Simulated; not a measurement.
# AgB (built on the sites of a database entry of InAg), mode at q = (0.25, -0.5, -0.5) of 112.7i cm⁻¹, pattern of space group no. 69: energy from the parent against largest atomic shift, fitted and tested on a withheld row

System: AgB (built on the sites of a database entry of InAg), mode at q = (0.25, -0.5, -0.5) of 112.7i cm⁻¹, pattern of space group no. 69, 4 B and 4 Ag in the cell. Cell as run: a = 4.046, b = 4.046, c = 6.397 Å, angles 71.6, 71.6, 90.0°, 8 atoms. From the study “AgB (built on the sites of a database entry of InAg): following an unstable mode”.

Method: DFT PBEsol, scalar-relativistic, plane waves, PAW. Settings shared by all rows: cutoff 420 eV, Methfessel-Paxton occupations, smearing width 0.2 eV. Each path keeps the symmetry of its pattern, so a lower phase may lie along a pattern not tried. The starting cell was built on a prototype and not taken from a measurement, so the phase need not exist.

The table, with one value held back:

| largest atomic shift (Å) | energy from the parent (meV/atom) |
| --- | --- |
| 0 | 0.00 |
| 0.04 | -0.37 |
| 0.08 | -1.46 |
| 0.14 | ? |
| 0.22 | -12.38 |
| 0.32 | -30.80 |
| 0.45 | -68.81 |
| 0.6 | -76.60 |

Q: Fit the rows given and predict the energy from the parent at largest atomic shift = 0.14 Å.

**Law.** Measured from the parent, where it is zero, the energy is expanded in even powers of the amplitude, as for a mode whose two signs are alike. In symbols, E = c2 u² + c4 u⁴ + c6 u⁶, with energy from the parent in meV/atom.

**Fit.** Least squares on 6 rows gives c2 = -175.966, c4 = -1711.49 and c6 = 4469.83.

| largest atomic shift (Å) | computed | fit | computed − fit |
| --- | --- | --- | --- |
| 0.04 | -0.37 | -0.286 | -0.084 |
| 0.08 | -1.46 | -1.195 | -0.265 |
| 0.22 | -12.38 | -12.019 | -0.361 |
| 0.32 | -30.80 | -31.166 | 0.366 |
| 0.45 | -68.81 | -68.698 | -0.112 |
| 0.6 | -76.60 | -76.612 | 0.012 |

The quadratic term is negative, so the parent is unstable along this mode; the fit's minimum lies at u = 0.547 Å, 86.1 meV/atom down.

**Prediction.** At largest atomic shift = 0.14 Å the law predicts -4.073 meV/atom. The computed value is -4.51 meV/atom, 0.437 below the prediction. The row lies between fitted rows, so this is an interpolation. The miss is 1.8 times the rms residual of the fit, 0.243.

Measured cost of this study's runs, whether or not they are used above (PBEsol, AgB, cutoff 420 eV), all on 4 threads of Arm Neoverse N1, shared host:

| run | atoms | k-mesh | q-mesh | runs | wall time |
| --- | --- | --- | --- | --- | --- |
| SCF | 2 | 6×6×6 to 16×16×16 | – | 3 | 0.63 to 1.4 s each |
| cell relaxation | 2 | 6×6×6 to 16×16×16 | – | 3 | 2.9 to 5.8 s each |
| DFPT phonons | 2 | 16×16×16 | various | 4 | 16 s to 8.8 min each |
| SCF | 4 | 14×14×14 | – | 22 | 2.7 to 13 s each |
| cell relaxation | 4 | 14×14×14 to 16×16×16 | – | 6 | 15 s to 4.9 min each |
| DFPT phonons | 4 | 14×14×14 to 16×16×16 | – | 3 | 2.8 to 9 min each |
| SCF | 8 | 10×10×10 | – | 15 | 10 to 26 s each |
| cell relaxation | 8 | 10×10×10 to 14×14×14 | – | 2 | 3.1 to 8.3 min each |

[Hosts, paths, dates, database ids (printed as entryN), source tags and the programs' standing remarks are cut or masked in the printed files.]
